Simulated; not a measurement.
# Core levels in a random alloy: Y7Mg (Y on 88 % of the Mg sites, one arrangement)

Wanted: how composition and neighbours shift and broaden the core lines of Y7Mg (Y on 88 % of the Mg sites, one arrangement).

Program: an electronic-structure code. Level of theory: DFT, LDA, plane-wave PAW, default files, scalar-relativistic. Results are calculated unless marked as measured.

**1. The starting structure**

The cell holds 16 atoms: 2 Mg and 14 Y. Cell: a = 8.432 Å, b = 8.432 Å, c = 9.149 Å, α = 115.6°, β = 64.4°, γ = 86.4°. It derives from Mg and Y. How the cell was made: random alloy; site: Mg; solute: Y; fraction 0.875; sites picked by the rule 'random', which a small cell need not show; lattice typed at the start.

Structure file:

```xyz
16
Lattice="-5.3227 3.0731 5.7732 -5.3227 3.0731 -5.7732 -3.5485 -6.1461 5.7732" Properties=species:S:1:pos:R:3 pbc="T T T"
Mg  -10.6454    0.0000    5.7732
Y    -5.3227   -3.0731    5.7732
Y    -7.0969    0.0000    0.0000
Y    -7.0969    0.0000    5.7732
Y    -8.8712    3.0731    0.0000
Y    -3.5485    0.0000    0.0000
Y    -5.3227    3.0731    0.0000
Y     0.0000    0.0000    0.0000
Y    -5.3227   -1.0244    2.8866
Y   -10.6454    2.0487    2.8866
Y    -7.0969    2.0487    2.8866
Y    -7.0969    2.0487   -2.8866
Y    -3.5485    2.0487   -2.8866
Mg   -3.5485    2.0487    2.8866
Y    -8.8712   -1.0244    8.6598
Y    -8.8712   -1.0244    2.8866
```

**2. Relaxation**

Atoms near a foreign or missing neighbour move off the ideal sites, so they are relaxed first.

The input, input.yaml:

```yaml
crystal:
  lattice:
    - [-5.3227081325, 3.0730669731, 5.7732194791]
    - [-5.3227081325, 3.0730669731, -5.7732194791]
    - [-3.5484720883, -6.1461339462, 5.7732194791]
  atoms:
    - { symbol: Mg, position: [0.875, 0.625, 0.75] }
    - { symbol: "Y", position: [0.375, 0.125, 0.75] }
    - { symbol: "Y", position: [0.25, 0.75, 0.5] }
    - { symbol: "Y", position: [0.75, 0.25, 0.5] }
    - { symbol: "Y", position: [0.625, 0.875, 0.25] }
    - { symbol: "Y", position: [0.125, 0.375, 0.25] }
    - { symbol: "Y", position: [0.5, 0.5, 0.0] }
    - { symbol: "Y", position: [0.0, 0.0, 0.0] }
    - { symbol: "Y", position: [0.3333333333, 0.3333333333, 0.5] }
    - { symbol: "Y", position: [0.8333333333, 0.8333333333, 0.5] }
    - { symbol: "Y", position: [0.7083333333, 0.4583333333, 0.25] }
    - { symbol: "Y", position: [0.2083333333, 0.9583333333, 0.25] }
    - { symbol: "Y", position: [0.0833333333, 0.5833333333, 0.0] }
    - { symbol: Mg, position: [0.5833333333, 0.0833333333, 0.0] }
    - { symbol: "Y", position: [0.9583333333, 0.2083333333, 0.75] }
    - { symbol: "Y", position: [0.4583333333, 0.7083333333, 0.75] }
kpoints:
  mp_grid: { grid: [4, 4, 4] }
scf:
  occupations: { method: fermi_dirac, width: 0.08 }
  n_extra_bands: 16
hamiltonian:
  xc: lda
  pseudopotentials: { kind: paw }
output:
  forces: true
relax:
  f_tol: 0.04
  max_steps: 35
```

Command:

```console
dft run input.yaml --threads 4 --pin off --max-ram 14336MiB --backend cpu --events-out ev --progress --plain --runs-dir out
```

Numbers of over 12 decimals in the logs are rounded to 6 here.

Log:

```text
scf.n_extra_bands = 16 over 87 filled bands (N_el = 174.0): the run solves 103 bands
Engine: dft, x86_64-unknown-linux-gnu
Pseudopotentials: kind: paw
Pseudopotential: Mg, paw, valence charge 10, recommended cutoff 420 eV (normal), Mg.paw
Pseudopotential: Y, paw, valence charge 11, recommended cutoff 420 eV (normal), Y.paw
Functional definition: SPW92
  exchange = slater_x
  correlation = pw_c
Crystal: 16 atoms, lattice volume = 503.641 Å³
Basis set: ecut = 420 eV, 9849 PW (Γ)
Bands: 103, of which v1, the nominal top of the filled ones, is band 87 counted from 1 (86 counted from 0)
Symmetry: 2 space group operations
Space group: P-1 (ITA 2), of the structure as read, at distance tolerance 8.0e-5 Å
k-points: 36 of 64
Non-local potential: Mg, projectors of the file, l = 0: 3, l = 1: 2, l = 2: 1
Non-local potential: Y, projectors of the file, l = 0: 3, l = 1: 2, l = 2: 2, l = 3: 1
PAW form: soft (Blöchl's): semilocal exchange-correlation on the pseudo side does not see the compensation charge
PAW frozen core: Mg, regenerated for the run's functional, and the local potential with it (the file was generated under x = pbe(κ = 0.804, μ = 0.219515), c = pbe(β = 0.066725))
PAW frozen core: Y, regenerated for the run's functional, and the local potential with it (the file was generated under x = pbe(κ = 0.804, μ = 0.219515), c = pbe(β = 0.066725))
PAW one-centre angular grid: Mg, 110 points (default); XC on 64 Gauss nodes
PAW one-centre angular grid: Y, 590 points (default); XC on 64 Gauss nodes
Initial density: superposition of atomic densities (neutral atoms: chi_scale 0, normalization atom), corrected by the library's trained network
Initial wavefunctions: pseudopotential atomic-orbital guess
Functional: x = slater, c = lda
SCF iter   1: F=—  HF=-56240.787307 eV  |F-HF|=—  |Δ(HF+E_count)|=         —  Δρ=5.35e-3  dr2=1.01e-1  ethr=1.77e-3  ⟨swp⟩=9.1  Hψ=15149  notcnv=0
preconditioner: auto → Kerker (q_TF=auto, 2.285 Å⁻¹)  [metal: Δε(μ)=0.002 eV  Ē_g=2.064 eV  σ=0.080 eV  W_gap=0.00  n_scr=100 (ndim 8)  ℏωp=11.2 eV  f_vac=0.000  D(μ)=27.57/eV (n_scr^D=264)]
SCF iter   2: F=—  HF=-56240.782881 eV  |F-HF|=—  |Δ(HF+E_count)|=   4.43e-3  Δρ=2.79e-3  dr2=2.51e-2  ethr=5.79e-5  ⟨swp⟩=2.1  Hψ=7118  notcnv=0
SCF iter   3: F=—  HF=-56240.779436 eV  |F-HF|=—  |Δ(HF+E_count)|=   3.45e-3  Δρ=5.69e-4  dr2=2.13e-3  ethr=1.44e-5  ⟨swp⟩=2.4  Hψ=5647  notcnv=0
SCF iter   4: F=—  HF=-56240.779365 eV  |F-HF|=—  |Δ(HF+E_count)|=   7.03e-5  Δρ=1.62e-4  dr2=1.85e-4  ethr=1.23e-6  ⟨swp⟩=2.2  Hψ=5587  notcnv=0
iter 5 did not close the SCF: its close was put off for the readings that it lacked (scf_convergence_deferred on its scf_iter line)
SCF iter   5: F=-56240.779307 eV  HF=-56240.779333 eV  |F-HF|=2.59e-5  |Δ(HF+E_count)|=   3.25e-5  Δρ=3.96e-5  dr2=3.07e-5  ethr=1.06e-7  ⟨swp⟩=2.0  Hψ=6474  notcnv=0
SCF iter   6: F=-56240.779328 eV  HF=-56240.779328 eV  |F-HF|=6.09e-7  |Δ(HF+E_count)|=   4.38e-6  Δρ=1.19e-5  dr2=1.10e-6  ethr=1.76e-8  ⟨swp⟩=2.1  Hψ=11275  notcnv=0
SCF 1 converged in 6 iterations: F = -56240.779328 eV  dr2 = 1.10e-6
  greatest PAW one-centre occupation: 1.000 electrons in one spin orbital (limit 2), on the Mg atom at site 13 (counted from 0), in its partial waves of l = 1
relax step   1: F+E_penalty+E_count = -56240.77932776 eV  Δ(F+E_penalty+E_count) = +0.000e0 eV  max|allowed force component| = 1.834e-1 eV/Å  Δτ_max = 0.0000 Å  (6 SCF iters, dr2 threshold 4.00e-5 eV, accepted)
Initial density: handed on by an earlier stage of this run
Initial wavefunctions: those handed on with the density
iter 1 solved again at ethr=7.64e-5 eV; its pass at ethr=3.10e-3 eV (dr2=1.33e-1 eV) is discarded
SCF iter   1: F=—  HF=-56240.845488 eV  |F-HF|=—  |Δ(HF+E_count)|=         —  Δρ=2.41e-3  dr2=1.34e-1  ethr=7.64e-5  ⟨swp⟩=1.5  Hψ=10411  notcnv=0
preconditioner: auto → Kerker (q_TF=auto, 2.285 Å⁻¹)  [metal: Δε(μ)=0.006 eV  Ē_g=2.078 eV  σ=0.080 eV  W_gap=0.02  n_scr=100 (ndim 8)  ℏωp=11.2 eV  f_vac=0.000  D(μ)=26.87/eV (n_scr^D=256)]
SCF iter   2: F=—  HF=-56240.829896 eV  |F-HF|=—  |Δ(HF+E_count)|=   1.56e-2  Δρ=1.15e-3  dr2=2.23e-2  ethr=7.64e-5  ⟨swp⟩=1.7  Hψ=3776  notcnv=0
SCF iter   3: F=—  HF=-56240.825978 eV  |F-HF|=—  |Δ(HF+E_count)|=   3.92e-3  Δρ=3.02e-4  dr2=1.08e-3  ethr=1.28e-5  ⟨swp⟩=2.0  Hψ=4353  notcnv=0
SCF iter   4: F=—  HF=-56240.825352 eV  |F-HF|=—  |Δ(HF+E_count)|=   6.26e-4  Δρ=7.76e-5  dr2=6.72e-5  ethr=6.23e-7  ⟨swp⟩=2.0  Hψ=4625  notcnv=0
SCF iter   5: F=—  HF=-56240.825344 eV  |F-HF|=—  |Δ(HF+E_count)|=   7.26e-6  Δρ=2.53e-5  dr2=9.31e-6  ethr=3.86e-8  ⟨swp⟩=2.0  Hψ=4827  notcnv=0
SCF iter   6: F=-56240.825343 eV  HF=-56240.825343 eV  |F-HF|=4.58e-7  |Δ(HF+E_count)|=   1.11e-6  Δρ=6.13e-6  dr2=6.13e-7  ethr=1.21e-9  ⟨swp⟩=4.0  Hψ=12750  notcnv=0
SCF 2 converged in 6 iterations: F = -56240.825343 eV  dr2 = 6.13e-7
relax step   2: F+E_penalty+E_count = -56240.82534267 eV  Δ(F+E_penalty+E_count) = -4.601e-2 eV  max|allowed force component| = 6.329e-2 eV/Å  Δτ_max = 0.0578 Å  (6 SCF iters, dr2 threshold 2.10e-6 eV, accepted)
SCF iter   1: F=—  HF=-56240.835491 eV  |F-HF|=—  |Δ(HF+E_count)|=         —  Δρ=1.02e-3  dr2=3.83e-2  ethr=1.37e-4  ⟨swp⟩=4.1  Hψ=6897  notcnv=0
preconditioner: auto → Kerker (q_TF=auto, 2.285 Å⁻¹)  [metal: Δε(μ)=0.000 eV  Ē_g=2.078 eV  σ=0.080 eV  W_gap=0.00  n_scr=100 (ndim 8)  ℏωp=11.2 eV  f_vac=0.000  D(μ)=26.82/eV (n_scr^D=256)]
SCF iter   2: F=—  HF=-56240.832524 eV  |F-HF|=—  |Δ(HF+E_count)|=   2.97e-3  Δρ=4.02e-4  dr2=3.61e-3  ethr=2.20e-5  ⟨swp⟩=1.1  Hψ=4289  notcnv=0
SCF iter   3: F=—  HF=-56240.832125 eV  |F-HF|=—  |Δ(HF+E_count)|=   3.99e-4  Δρ=1.60e-4  dr2=3.31e-4  ethr=2.08e-6  ⟨swp⟩=2.0  Hψ=4124  notcnv=0
SCF iter   4: F=—  HF=-56240.832064 eV  |F-HF|=—  |Δ(HF+E_count)|=   6.17e-5  Δρ=3.63e-5  dr2=2.03e-5  ethr=1.90e-7  ⟨swp⟩=2.0  Hψ=4607  notcnv=0
SCF iter   5: F=—  HF=-56240.831612 eV  |F-HF|=—  |Δ(HF+E_count)|=   4.52e-4  Δρ=1.21e-5  dr2=2.39e-6  ethr=1.17e-8  ⟨swp⟩=2.0  Hψ=4733  notcnv=0
SCF iter   6: F=—  HF=-56240.831611 eV  |F-HF|=—  |Δ(HF+E_count)|=   2.63e-7  Δρ=3.30e-6  dr2=2.67e-7  ethr=1.37e-9  ⟨swp⟩=2.0  Hψ=4587  notcnv=0
SCF iter   7: F=-56240.831611 eV  HF=-56240.831611 eV  |F-HF|=8.77e-9  |Δ(HF+E_count)|=   2.91e-8  Δρ=8.01e-7  dr2=1.13e-8  ethr=5.75e-11  ⟨swp⟩=4.0  Hψ=12409  notcnv=0
SCF 3 converged in 7 iterations: F = -56240.831611 eV  dr2 = 1.13e-8
relax step   3: F+E_penalty+E_count = -56240.83161132 eV  Δ(F+E_penalty+E_count) = -6.269e-3 eV  max|allowed force component| = 1.668e-2 eV/Å  Δτ_max = 0.0360 Å  (7 SCF iters, accepted)
SCF converged after 7 iterations
Free energy (F): -56240.831611 eV
Harris-Foulkes:  -56240.831611 eV  (|F-HF|=8.77e-9)
Internal energy: -56240.272910 eV  (E = F + TS)
E sigma→0 (E₀):  -56240.552261 eV
Entropy (-TS):   -0.558701 eV (-34.919 meV/atom)
Fermi energy:    8.776036 eV
--- Per-component energies (eV) ---
  E_band       = -2423.775602
  E_kinetic    = 4416.880895
  E_local      = -11930.423146  (includes V_loc(G=0)·N_el)
  E_nonlocal   = 952.764054
  E_hartree    = 3914.485232
  E_xc         = -2450.583692
  E_vxc        = -2840.171411  (∫ρ·V_xc dr)
  E_paw        = -38684.553970  (= ΣΔE_a)
  E_vpaw       = -851.795632  (= ΣTr[D̂ρ^β])
  E_aug_tail   = 0.000023  (compensation charges beyond the density's cutoff)
  E_ewald      = -12463.757466
  E_core_change = 4.915160  (= ΣΔE_core)
  E_smearing   = -0.558701  (= −TS)
  E_closure    = -0.000000  (closes the sum)
  Σ components = -56240.831611   (vs F -56240.831611, Δ=0.00e0)
--- Forces (eV/Å), atoms counted from 1 ---
  atom   1  Mg     0.00220578     0.00520329     0.00798522
  atom   2  Y      0.00460850    -0.00242974     0.00119989
  atom   3  Y      0.00293663    -0.00215327    -0.00022910
  atom   4  Y      0.00557738    -0.00450449     0.00363999
  atom   5  Y      0.00198915     0.00133772    -0.00450606
  atom   6  Y     -0.00516963    -0.00931161     0.00068644
  atom   7  Y     -0.00748204     0.00700677     0.01105656
  atom   8  Y     -0.00013898     0.00670711    -0.01667510
  atom   9  Y      0.00516963     0.00931161    -0.00068644
  atom  10  Y     -0.00198915    -0.00133772     0.00450606
  atom  11  Y     -0.00557738     0.00450449    -0.00363999
  atom  12  Y     -0.00293663     0.00215327     0.00022910
  atom  13  Y     -0.00460850     0.00242974    -0.00119989
  atom  14  Mg    -0.00220578    -0.00520329    -0.00798522
  atom  15  Y      0.00748204    -0.00700677    -0.01105656
  atom  16  Y      0.00013898    -0.00670711     0.01667510
  max |Σ_I F_I| component: 1.73e-18 eV/Å
--- Relaxed structure (3 steps of the walk, 3 accepted, 0 SCFs on fresh bases) ---
  F+E_penalty+E_count = -56240.83161132 eV   max|allowed force component| = 1.668e-2 eV/Å
  atoms:
    - { symbol: Mg, position: [0.877125, 0.620823, 0.746558] }
    - { symbol: Y, position: [0.371679, 0.129440, 0.750269] }
    - { symbol: Y, position: [0.252281, 0.755244, 0.502514] }
    - { symbol: Y, position: [0.755883, 0.249248, 0.493744] }
    - { symbol: Y, position: [0.627227, 0.868889, 0.243511] }
    - { symbol: Y, position: [0.122748, 0.371419, 0.248535] }
    - { symbol: Y, position: [0.496828, 0.495290, 0.00627123] }
    - { symbol: Y, position: [-0.00483753, -0.00191285, -0.00517451] }
    - { symbol: Y, position: [0.335586, 0.336914, 0.501465] }
    - { symbol: Y, position: [0.831106, 0.839445, 0.506489] }
    - { symbol: Y, position: [0.702451, 0.459085, 0.256256] }
    - { symbol: Y, position: [0.206052, 0.953090, 0.247486] }
    - { symbol: Y, position: [0.086654, 0.578893, -0.00026889] }
    - { symbol: Mg, position: [0.581208, 0.087511, 0.00344209] }
    - { symbol: Y, position: [0.961505, 0.213043, 0.743729] }
    - { symbol: Y, position: [0.463171, 0.710246, 0.755175] }
```

Wall time 2.5 min (4 threads of Intel Xeon at 2.50GHz (Skylake/Cascade Lake), shared host); peak memory 2.1 GiB; 6.7 min of CPU time.

Relaxation path:

| step | energy less that of the first step (eV) | largest force component (eV/Å) |
| --- | --- | --- |
| 1 | 0.0000 | 0.1834 |
| 2 | -0.0460 | 0.0633 |
| 3 | -0.0523 | 0.0167 |

The run keeps the 2 symmetry operations that it works with, so distortions that break them were not tested.

The atoms that moved most (Å):

```csv
atom,dx,dy,dz,length
Y15,-0.020,0.063,-0.045,0.080
Y7,0.020,-0.063,0.045,0.080
Y16,-0.054,-0.011,0.047,0.073
Y8,0.054,0.011,-0.047,0.073
Y11,0.005,-0.054,-0.002,0.055
Y4,-0.005,0.054,0.002,0.055
Y5,0.044,0.028,0.011,0.053
Y10,-0.044,-0.028,-0.011,0.053
```

Final coordinates:

```xyz
16
Lattice="-5.3227 3.0731 5.7732 -5.3227 3.0731 -5.7732 -3.5485 -6.1461 5.7732" Properties=species:S:1:pos:R:3 pbc="T T T"
Mg  -10.6223    0.0148    5.7897
Y    -5.3296   -3.0713    5.7300
Y    -7.1459    0.0077   -0.0026
Y    -7.1021    0.0542    5.7754
Y    -8.8275    3.1010    0.0107
Y    -3.5122   -0.0089   -0.0008
Y    -5.3030    3.0103    0.0451
Y     0.0543    0.0111   -0.0468
Y    -5.3590   -1.0154    2.8874
Y   -10.6891    2.0208    2.8759
Y    -7.0918    1.9945    2.8844
Y    -7.0480    2.0410   -2.8840
Y    -3.5416    2.0469   -2.8434
Mg   -3.5716    2.0339    2.8701
Y    -8.8909   -0.9616    8.6147
Y    -8.9255   -1.0354    2.9334
```

Numbers from this step:

| Property | Result |
| --- | --- |
| free energy | -56240.8316 eV |
| energy at zero smearing | -56240.5523 eV |
| smearing term TS | 0.5587 eV |
| Fermi energy | 8.776 eV |
| symmetry operations | 2 |

The relaxation ends 3.3 meV an atom lower, with a largest force component of 0.017 eV/Å.

[end of part 1 of 4]

[Logs are printed without paths, hosts, clocks, repeated set-up lines and the standing remarks that a program may print on its own settings, such as how far it seeks lower states.]

[Hosts, paths, dates, database ids (printed as entryN), source tags and the programs' standing remarks are cut or masked in the printed files.]

[Maps of the electrostatic potential energy from the program leave out the sawtooth potential of an applied field or a dipole correction, so their vacuum need not be flat; work functions include it.]
